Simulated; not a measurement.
# Simulated STM of Au(100)-(3x1)-Te, hollow site, part 2 of 3

Aim: Tersoff-Hamann images and vacuum spectra of Au(100)-(3x1)-Te, hollow site.

Plane-wave DFT, LDA, built-in PAW (the session's first sound run).

So far, work function, upper face (eV): step 2 (relaxation) 4.53.

### Step 3. Band densities for the images

This step: plane-wave DFT, LDA, built-in PAW; Tersoff-Hamann images.

In the Tersoff-Hamann model the current follows the density of the states between the Fermi level and the bias, at the tip's place. That density is a faint tail, so the mesh is dense, empty bands are added and converged tightly, and narrow windows give the spectrum.

input.yaml

```yaml
crystal:
  lattice:
    - [8.6549870017, 0.0, 0.0]
    - [0.0, 2.8849956672, 0.0]
    - [0.0, 0.0, 25.0295297851]
  atoms:
    - { symbol: Au, position: [0.1666666667, 0.5, 0.3395988687] }
    - { symbol: Au, position: [0.5000000017, 0.5, 0.3395988687] }
    - { symbol: Au, position: [0.8333333317, 0.5, 0.3395988687] }
    - { symbol: Au, position: [1.7e-09, 0.0, 0.4211025972] }
    - { symbol: Au, position: [0.3333333317, 0.0, 0.4211025972] }
    - { symbol: Au, position: [0.6666666667, 0.0, 0.4211025972] }
    - { symbol: Au, position: [0.1666666667, 0.5, 0.5015807716] }
    - { symbol: Au, position: [0.4965629689, 0.5, 0.5001396245] }
    - { symbol: Au, position: [0.8367703644, 0.5, 0.5001396245] }
    - { symbol: Au, position: [-0.0163502032, 0.0, 0.5827053312] }
    - { symbol: Au, position: [0.3496835365, 0.0, 0.5827053312] }
    - { symbol: Au, position: [0.6666666667, 0.0, 0.5776050568] }
    - { symbol: Te, position: [0.1666666667, 0.5, 0.6565474811] }
kpoints:
  mp_grid: { grid: [8, 20, 1] }
hamiltonian:
  xc: lda
scf:
  occupations: { method: fermi_dirac, width: 0.05 }
  convergence: { dr2_threshold: 1.0e-09 }
  n_extra_bands: 26
efield:
  axis: 3
  dipole_correction: true
  ramp_position: 0.97
  ramp_width: 0.06
output:
  band_densities:
    - { e_range: [-0.2, 0] }
    - { e_range: [-0.7, 0] }
    - { e_range: [-1.5, 0] }
    - { e_range: [0, 0.2] }
    - { e_range: [0, 0.7] }
    - { e_range: [0, 1.5] }
    - { e_range: [-2.0, -1.8] }
    - { e_range: [-1.8, -1.6] }
    - { e_range: [-1.6, -1.4] }
    - { e_range: [-1.4, -1.2] }
    - { e_range: [-1.2, -1.0] }
    - { e_range: [-1.0, -0.8] }
    - { e_range: [-0.8, -0.6] }
    - { e_range: [-0.6, -0.4] }
    - { e_range: [-0.4, -0.2] }
    - { e_range: [0.2, 0.4] }
    - { e_range: [0.4, 0.6] }
    - { e_range: [0.6, 0.8] }
    - { e_range: [0.8, 1.0] }
    - { e_range: [1.0, 1.2] }
    - { e_range: [1.2, 1.4] }
    - { e_range: [1.4, 1.6] }
    - { e_range: [1.6, 1.8] }
    - { e_range: [1.8, 2.0] }
  band_residual_tolerance: 0.0001
  dos: { projected: true, e_range: [-5, 4] }
  write_potential: true
  write_density: true
  volumetric_format: npy
```

On the command line:

```console
> dft run input.yaml --threads 4 --pin off --max-ram 6144MiB --backend cpu --events-out ev --progress --plain --runs-dir out
```

Numbers of over 12 decimals in the logs are rounded to 6 here.

The program printed:

```text
[...]
Crystal: 13 atoms, lattice volume = 624.977 Å³
Basis set: ecut = 420 eV, 12215 PW (Γ)
Bands: 148, of which v1, the nominal top of the filled ones, is band 122 counted from 1 (121 counted from 0)
Symmetry: 4 space group operations
[...]
k-points: 55 of 160
[...]
SCF iter   1: F=—  HF=-161203.061458 eV  |F-HF|=—  |Δ(HF+E_count)|=         —  Δρ=5.54e-3  dr2=1.66e0  ethr=1.77e-3  p=0.046 e·Å  D=1.33e-2 V/Å  ΔV_dip=-0.33 eV  dr2_dipole=7.80e-1  V_vac-E_F(+/−)=4.69/5.02 eV  ⟨swp⟩=8.2  Hψ=36715  notcnv=0  defer=486
[...]
SCF iter  10: F=-161202.954285 eV  HF=-161202.954285 eV  |F-HF|=2.30e-9  |Δ(HF+E_count)|=   1.08e-8  Δρ=1.92e-7  dr2=2.50e-10  ethr=1.00e-12  p=0.134 e·Å  D=3.87e-2 V/Å  ΔV_dip=-0.97 eV  dr2_dipole=7.76e-12  V_vac-E_F(+/−)=4.55/5.52 eV  ⟨swp⟩=22.7  Hψ=39498  notcnv=0
SCF 1 converged in 10 iterations: F = -161202.954285 eV  dr2 = 2.50e-10
[...]
SCF converged after 10 iterations
Free energy (F): -161202.954285 eV
[...]
Internal energy: -161202.922994 eV  (E = F + TS)
E sigma→0 (E₀):  -161202.938639 eV
Entropy (-TS):   -0.031291 eV (-2.407 meV/atom)
Fermi energy:    3.954104 eV
Dipole field:    D = 0.038733 V/Å  (p = 0.133779 e·Å, saw-weighted, corrected)
Work function:   Φ+ = 4.5495 eV   Φ− = 5.5190 eV
[...]
--- Band table (eV; the first three rows and the last of 55) ---
  k-point 0: bands = [... 118 lower, 2.1096, 2.1682, 2.2439, 2.2979, 2.4315, 3.3958, 3.8506, 4.7628, ... 22 higher]
  k-point 1: bands = [... 118 lower, 2.1278, 2.1385, 2.1916, 2.3355, 2.6084, 3.5138, 3.9482, 4.8953, ... 22 higher]
  k-point 2: bands = [... 118 lower, 2.0704, 2.1776, 2.2377, 2.4854, 2.9523, 3.8090, 4.1944, 5.1968, ... 22 higher]
  k-point 54: bands = [... 118 lower, 4.1601, 4.3689, 4.4669, 5.1210, 5.1321, 5.4033, 5.9271, 5.9809, ... 22 higher]
--- Band densities, each state counted as filled ---
  window                                       electrons  max residual (eV)  cut levels
  e_range: [-0.2, 0]                            0.687500             2.3e-6           0
  e_range: [-0.7, 0]                            2.625000             2.3e-6           0
  e_range: [-1.5, 0]                            7.075000             2.3e-6           0
  e_range: [0, 0.2]                             0.925000             1.6e-5           0
  e_range: [0, 0.7]                             2.912500             3.5e-5           0
  e_range: [0, 1.5]                             6.175000             3.5e-5           0
  e_range: [-2, -1.8]                           5.987500             2.1e-6           0
  e_range: [-1.8, -1.6]                         3.637500             2.0e-6           0
  e_range: [-1.6, -1.4]                         1.375000             1.8e-6           0
  e_range: [-1.4, -1.2]                         1.200000             1.9e-6           0
  e_range: [-1.2, -1]                           0.862500             2.2e-6           0
  e_range: [-1, -0.8]                           1.025000             1.8e-6           0
  e_range: [-0.8, -0.6]                         0.812500             2.0e-6           0
  e_range: [-0.6, -0.4]                         0.937500             2.3e-6           0
  e_range: [-0.4, -0.2]                         0.825000             2.3e-6           0
  e_range: [0.2, 0.4]                           0.862500             3.2e-5           0
  e_range: [0.4, 0.6]                           0.675000             3.5e-5           0
  e_range: [0.6, 0.8]                           0.825000             3.4e-5           0
  e_range: [0.8, 1]                             0.737500             3.2e-5           0
  e_range: [1, 1.2]                             0.650000             3.0e-5           0
  e_range: [1.2, 1.4]                           0.925000             3.3e-5           0
  e_range: [1.4, 1.6]                           0.900000             2.9e-5           0
  e_range: [1.6, 1.8]                           0.512500             3.0e-5           0
  e_range: [1.8, 2]                             1.187500             3.1e-5           0
```

Wall time 3.4 min (4 threads of Arm Neoverse V2, shared host); peak memory 5.5 GiB.

This step gave:

```
energy at zero smearing        : -161202.9386 eV
work function, upper face      : 4.550 eV
work function, lower face      : 5.519 eV
dipole along the normal        : 0.1338 e·Å
decay constant at -0.2 V       : 1.242 Å⁻¹
decay constant at -0.7 V       : 1.264 Å⁻¹
decay constant at -1.5 V       : 1.297 Å⁻¹
decay constant at +0.2 V       : 1.181 Å⁻¹
decay constant at +0.7 V       : 1.188 Å⁻¹
decay constant at +1.5 V       : 1.084 Å⁻¹
step between the vacuum levels : -0.9695 eV
```

Tip height over the top atom over a1 and a2. Constant current at the density 2.031e-06 e/Å^3, sample bias +0.2 V.

Values in Å, 12 rows by 16 columns, each cell a mean:
```
4.17 4.30 4.36 4.35 4.28 4.14 3.93 3.64 3.29 3.01 2.88 2.89 3.04 3.34 3.67 3.96
4.17 4.30 4.36 4.36 4.29 4.15 3.93 3.64 3.29 3.01 2.88 2.89 3.04 3.34 3.68 3.96
4.18 4.31 4.37 4.36 4.29 4.15 3.94 3.65 3.29 3.01 2.88 2.89 3.04 3.34 3.68 3.96
4.18 4.31 4.37 4.37 4.29 4.15 3.94 3.65 3.29 3.01 2.87 2.88 3.04 3.34 3.69 3.97
4.18 4.31 4.37 4.37 4.30 4.16 3.94 3.65 3.30 3.00 2.87 2.88 3.04 3.35 3.69 3.97
4.19 4.31 4.37 4.37 4.30 4.16 3.95 3.66 3.30 3.00 2.87 2.88 3.04 3.35 3.69 3.97
4.18 4.31 4.37 4.37 4.30 4.16 3.95 3.66 3.30 3.00 2.87 2.88 3.04 3.35 3.69 3.97
4.18 4.31 4.37 4.37 4.30 4.16 3.94 3.65 3.29 3.00 2.87 2.88 3.04 3.34 3.69 3.97
4.18 4.31 4.37 4.36 4.29 4.15 3.94 3.65 3.29 3.01 2.88 2.89 3.04 3.34 3.68 3.97
4.17 4.30 4.36 4.36 4.29 4.15 3.93 3.64 3.29 3.01 2.88 2.89 3.04 3.34 3.68 3.96
4.17 4.30 4.36 4.36 4.28 4.14 3.93 3.64 3.29 3.01 2.88 2.89 3.04 3.34 3.67 3.96
4.17 4.30 4.36 4.35 4.28 4.14 3.93 3.64 3.29 3.01 2.88 2.89 3.04 3.34 3.67 3.96
```
Columns: a1 from 0 to 0.967; rows upwards: a2 from 0 to 0.95.

Tip height over the top atom over a1 and a2. Constant current at the density 2.351e-05 e/Å^3, sample bias +1.5 V.

Ten even steps from '0' (2.58 Å) to '9' (4.44 Å):
```
889999999887654321000001234567
889999999887654321000001234567
889999999887654321000001234567
889999999887654321000001234567
899999999987654321000001234567
899999999987764321000001234677
899999999987764321000001234677
899999999987764321000001234677
899999999987764321000001234677
899999999987764321000001234677
899999999987764321000001234677
899999999987764321000001234677
899999999987764321000001234677
899999999987764321000001234677
899999999987654321000001234567
889999999887654321000001234567
889999999887654321000001234567
889999999887654321000001234567
889999999887654321000001234567
889999999887654321000001234567
```
Columns: a1 from 0 to 0.967; rows upwards: a2 from 0 to 0.95.

Tip height over the top atom over a1 and a2. Constant current at the density 1.317e-06 e/Å^3, sample bias -0.2 V.

Ten even steps from '0' (2.64 Å) to '9' (4.41 Å):
```
889999999887654310000000134567
889999999887654310000000134567
889999999887654310000000134567
889999999887654320000000234567
889999999887654320000000234567
899999999987654321000001234567
899999999987764321000001234677
899999999987764321000001234677
899999999987764321000001234677
899999999987764321000001234677
899999999987764321000001234677
899999999987764321000001234677
899999999987764321000001234677
899999999987654321000001234567
889999999887654320000000234567
889999999887654320000000234567
889999999887654310000000134567
889999999887654310000000134567
889999999887654310000000134567
889999999887654310000000134567
```
Columns: a1 from 0 to 0.967; rows upwards: a2 from 0 to 0.95.

Tip height over the top atom over a1 and a2. Constant current at the density 8.968e-06 e/Å^3, sample bias -1.5 V.

Ten even steps from '_' (2.40 Å) to '@' (4.41 Å):
```
%%%%@@@@@@@@@@@@@@%%%%####**++--::..__________..::--++**####
%%%%@@@@@@@@@@@@@@%%%%####**++--::..__________..::--++**####
%%@@@@@@@@@@@@@@@@@@%%####**++--::..__________..::--++**####
%%@@@@@@@@@@@@@@@@@@%%####**++--::..__________..::--++**####
%%@@@@@@@@@@@@@@@@@@%%####**++==::..__________..::==++**####
%%@@@@@@@@@@@@@@@@@@%%%%##**++==::..__________..::==++**##%%
%%@@@@@@@@@@@@@@@@@@%%%%##**++==::..__________..::==++**##%%
%%@@@@@@@@@@@@@@@@@@%%%%##**++==::..__________..::==++**##%%
%%@@@@@@@@@@@@@@@@@@%%%%##**++==::..__________..::==++**##%%
%%@@@@@@@@@@@@@@@@@@%%%%##**++==::..__________..::==++**##%%
%%@@@@@@@@@@@@@@@@@@%%%%##**++==::..__________..::==++**##%%
%%@@@@@@@@@@@@@@@@@@%%%%##**++==::..__________..::==++**##%%
%%@@@@@@@@@@@@@@@@@@%%%%##**++==::..__________..::==++**##%%
%%@@@@@@@@@@@@@@@@@@%%%%##**++==::..__________..::==++**##%%
%%@@@@@@@@@@@@@@@@@@%%####**++==::..__________..::==++**####
%%@@@@@@@@@@@@@@@@@@%%####**++--::..__________..::--++**####
%%@@@@@@@@@@@@@@@@@@%%####**++--::..__________..::--++**####
%%%%@@@@@@@@@@@@@@%%%%####**++--::..__________..::--++**####
%%%%@@@@@@@@@@@@@@%%%%####**++--::..__________..::--++**####
%%%%@@@@@@@@@@@@@@%%%%####**++--::..__________..::--++**####
```
Columns: a1 from 0 to 0.967; rows upwards: a2 from 0 to 0.95.

Density over a1 and a2. Constant height 4 Å over the top atom, sample bias -0.2 V.

Ten even steps from '0' (0.06 × 1e-6 e/Å³) to '9' (3.90 × 1e-6 e/Å³):
```
456788876543210000000000000123
456788876543210000000000000123
456788876543210000000000000123
457889887543210000000000000123
457899987543210000000000000123
467899987643210000000000000123
467899987643211000000000001123
467899987643211000000000001123
467899987643211000000000001123
467899987643211000000000001123
467899987643211000000000001123
467899987643211000000000001123
467899987643211000000000001123
467899987643210000000000000123
457899987543210000000000000123
457889887543210000000000000123
456788876543210000000000000123
456788876543210000000000000123
456788876543210000000000000123
456788876543210000000000000123
```
Columns: a1 from 0 to 0.967; rows upwards: a2 from 0 to 0.95.

The local density of states 4 A over the top atom by energy, zero at the Fermi level; values in e/(Å³ eV):

| energy (eV) | mean over the cell | over Te (atom 13) | over Au (atom 10) |
| --- | --- | --- | --- |
| -1.90 | 2.6e-6 | 8.1e-6 | 3.4e-6 |
| -1.70 | 2.0e-6 | 5.5e-6 | 2.6e-6 |
| -1.50 | 3.2e-6 | 8.9e-6 | 4.2e-6 |
| -1.30 | 4.6e-6 | 1.4e-5 | 5.9e-6 |
| -1.10 | 4.6e-6 | 1.4e-5 | 6.2e-6 |
| -0.90 | 4.5e-6 | 1.5e-5 | 5.3e-6 |
| -0.70 | 6.0e-6 | 1.7e-5 | 8.3e-6 |
| -0.50 | 8.6e-6 | 2.7e-5 | 1.1e-5 |
| -0.30 | 7.8e-6 | 2.6e-5 | 9.3e-6 |
| -0.10 | 6.6e-6 | 1.9e-5 | 8.5e-6 |
| 0.10 | 1.0e-5 | 2.7e-5 | 1.4e-5 |
| 0.30 | 1.1e-5 | 3.3e-5 | 1.4e-5 |
| 0.50 | 7.6e-6 | 2.1e-5 | 1.0e-5 |
| 0.70 | 7.7e-6 | 2.3e-5 | 9.0e-6 |
| 0.90 | 1.7e-5 | 4.6e-5 | 2.2e-5 |
| 1.10 | 1.4e-5 | 4.0e-5 | 1.8e-5 |
| 1.30 | 3.8e-5 | 1.0e-4 | 5.1e-5 |
| 1.50 | 1.5e-5 | 4.1e-5 | 1.9e-5 |
| 1.70 | 9.5e-6 | 3.2e-5 | 1.0e-5 |
| 1.90 | 6.6e-5 | 1.6e-4 | 8.4e-5 |

States from -1.5 to 0 eV. The planar mean of the window's density by height over the top atom:

| height over the top atom (Å) | planar mean of the window's density (e/Å³) |
| --- | --- |
| 1.50 | 0.00462 |
| 1.75 | 0.00265 |
| 2.00 | 0.00147 |
| 2.25 | 8.0e-4 |
| 2.50 | 4.3e-4 |
| 2.75 | 2.3e-4 |
| 3.00 | 1.2e-4 |
| 3.25 | 6.3e-5 |
| 3.50 | 3.3e-5 |
| 3.75 | 1.7e-5 |
| 4.00 | 9.0e-6 |
| 4.25 | 4.7e-6 |
| 4.50 | 2.4e-6 |
| 4.75 | 1.3e-6 |
| 5.00 | 6.7e-7 |
| 5.25 | 3.5e-7 |
| 5.50 | 1.9e-7 |
| 5.75 | 9.8e-8 |
| 6.00 | 5.2e-8 |
| 6.25 | 2.8e-8 |
| 6.50 | 1.5e-8 |
| 6.75 | 7.9e-9 |
| 7.00 | 4.3e-9 |

Projected DOS per atom over height of the atomic layer and energy from the Fermi level. Layers: Au3 Au3 Au3 Au3 Te from below.

Values in states/eV, 22 rows by 5 columns, each cell a mean:
```
0.10 0.07 0.08 0.11 0.34
0.19 0.16 0.16 0.20 0.22
0.26 0.22 0.24 0.30 0.41
0.35 0.30 0.29 0.31 0.41
0.19 0.22 0.24 0.28 0.27
0.17 0.20 0.22 0.23 0.36
0.20 0.21 0.20 0.25 0.58
0.19 0.21 0.21 0.19 0.28
0.21 0.21 0.17 0.20 0.40
0.28 0.25 0.22 0.24 0.71
0.29 0.26 0.22 0.26 0.51
0.27 0.26 0.26 0.27 0.93
0.46 0.30 0.34 0.32 0.72
1.02 0.82 0.73 0.68 0.57
2.67 2.65 2.19 1.35 0.46
3.31 2.09 1.70 1.84 0.50
2.99 1.33 1.88 1.99 0.42
2.92 1.57 1.91 2.11 0.56
2.57 1.44 1.55 2.67 0.61
2.13 1.34 1.32 2.00 0.64
2.15 2.77 2.74 2.49 0.59
1.42 1.93 2.13 2.38 0.68
```
Columns: height of the atomic layer (Å) from 8.5 to 16.4; rows upwards: energy from the Fermi level (eV) from -4.97 to 3.92.

Band density in the ca plane at fractional y = 0.500, with atoms of Au and Te within 0.2 Å of it.

Values in units of 1e-2 Å⁻³, 12 rows by 16 columns, each cell a mean:
```
0.3 0.4 0.1 0.1 0.3 0.4 0.1 0.1 0.1 0.1 0.0 0.0 0.0 0.0 0.0 0.0
0.6 1.1 0.1 0.1 0.7 1.3 0.1 0.1 0.1 0.0 0.0 0.0 0.0 0.0 0.0 0.0
0.6 0.8 0.1 0.1 0.5 1.0 0.2 0.1 0.1 0.0 0.0 0.0 0.0 0.0 0.0 0.0
0.2 0.3 0.1 0.1 0.2 0.2 0.1 0.2 0.1 0.0 0.0 0.0 0.0 0.0 0.0 0.0
0.3 0.4 0.1 0.1 0.2 0.4 0.1 0.2 0.1 0.0 0.0 0.0 0.0 0.0 0.0 0.0
0.6 1.1 0.1 0.1 0.6 1.2 0.2 0.1 0.1 0.0 0.0 0.0 0.0 0.0 0.0 0.0
0.5 0.9 0.1 0.1 0.6 1.1 0.1 0.1 0.1 0.0 0.0 0.0 0.0 0.0 0.0 0.0
0.3 0.3 0.1 0.1 0.2 0.2 0.1 0.1 0.1 0.1 0.1 0.0 0.0 0.0 0.0 0.0
0.3 0.4 0.1 0.1 0.2 0.4 0.1 0.0 0.4 0.6 0.2 0.0 0.0 0.0 0.0 0.0
0.7 1.3 0.1 0.1 0.5 1.2 0.2 0.2 0.6 0.4 0.3 0.0 0.0 0.0 0.0 0.0
0.6 1.0 0.1 0.1 0.4 1.0 0.2 0.1 0.6 0.5 0.3 0.0 0.0 0.0 0.0 0.0
0.3 0.3 0.1 0.1 0.2 0.3 0.1 0.0 0.3 0.5 0.2 0.0 0.0 0.0 0.0 0.0
```
Columns run along c (16.0 Å, from fractional 0.30 to 0.94 of the cell), rows up along a (8.7 Å). Atoms in or near the plane, at fractional coordinates: Au at (0.34, 0.17), Au at (0.34, 0.50), Au at (0.34, 0.83), Au at (0.50, 0.17), Au at (0.50, 0.50), Au at (0.50, 0.84), Te at (0.66, 0.17).

Band density in the ca plane at fractional y = 0.500, with atoms of Au and Te within 0.2 Å of it.

Ten steps, logarithmic in the rise over the least value, from '0' (0.000 Å⁻³) to '9' (0.073 Å⁻³), each cell a mean:
```
45555433444444544444333344433210000000000000
56676433344467765444333222221100000000000000
66787632334579997433333221110000000000000000
67898732334579997433333221000000000000000000
67787632334579887433443321000000000000000000
56776433334567776434444321100000000000000000
55655433344445554344554431100000000000000000
45554433444444443344554432100000000000000000
55665433344455554344554321100000000000000000
66776533334567776434444321100000000000000000
67897632334579987433333321000000000000000000
67898732334579997433333221000000000000000000
66787532334579886434333221110000000000000000
56676433344457665444333333322100000000000000
45555434444444444444333455543210000000000000
55554434444444444433234677664321000000000000
56665433444456665433346888876431000000000000
67787533344467876543468877787532100000000000
77898742334468986543478866787542100000000000
77898733334468987543478866787542100000000000
67787533344467776543468877776532100000000000
56665433444445555433246788776431000000000000
55554434444444444433334566654321000000000000
```
Columns run along c (16.0 Å, from fractional 0.30 to 0.94 of the cell), rows up along a (8.7 Å). Atoms in or near the plane, at fractional coordinates: Au at (0.34, 0.17), Au at (0.34, 0.50), Au at (0.34, 0.83), Au at (0.50, 0.17), Au at (0.50, 0.50), Au at (0.50, 0.84), Te at (0.66, 0.17).

Band density in the ca plane at fractional y = 0.500, with atoms of Au and Te within 0.2 Å of it.

Ten steps, logarithmic in the rise over the least value, from '0' (0.00 Å⁻³) to '9' (0.21 Å⁻³), each cell a mean:
```
45555333333344444444433444432110000000000000
56787532333467765344433322221000000000000000
67898632233579997334332211110000000000000000
67898742234579997433332211000000000000000000
67898632234579986433333211000000000000000000
56897532333467775334443221000000000000000000
45665433333444544334444321000000000000000000
45554333333333333334444321000000000000000000
45665433333445554334444321000000000000000000
56897532334567776433443211000000000000000000
67898632234589987433333211000000000000000000
67898742234579997433332211000000000000000000
67898632233578886344433221110000000000000000
56787433333457664444433333221100000000000000
45554333333334443444433455443210000000000000
45554333333334443343335677654310000000000000
56776433333356665433346788775421000000000000
67898532333468886433467877776431000000000000
67898742223478987533468766676531000000000000
67898732223478987533468766676531000000000000
56898532333468886433457877776431000000000000
45676433333345654333346788765321000000000000
44554333333334443344334566654210000000000000
```
Columns run along c (16.0 Å, from fractional 0.30 to 0.94 of the cell), rows up along a (8.7 Å). Atoms in or near the plane, at fractional coordinates: Au at (0.34, 0.17), Au at (0.34, 0.50), Au at (0.34, 0.83), Au at (0.50, 0.17), Au at (0.50, 0.50), Au at (0.50, 0.84), Te at (0.66, 0.17).

By hand: a state at energy E under a flat barrier decays with κ = 0.512 √(barrier in eV) Å⁻¹. For the window at +0.2 V the mean barrier is 4.55 − (+0.10) = 4.45 eV, so κ = 1.08 Å⁻¹ for states at the zone centre; the fit gives 1.18 Å⁻¹. It is larger, as for states with momentum along the surface, which decay faster.

Over the biases and setpoints the corrugation runs from 1.5 to 2.0 Å.

(Continued in part 3 of 3.)

[Logs are printed without paths, hosts, clocks, repeated set-up lines and the standing remarks that a program may print on its own settings, such as how far it seeks lower states.]

[Hosts, paths, dates, database ids (printed as entryN), source tags and the programs' standing remarks are cut or masked in the printed files.]
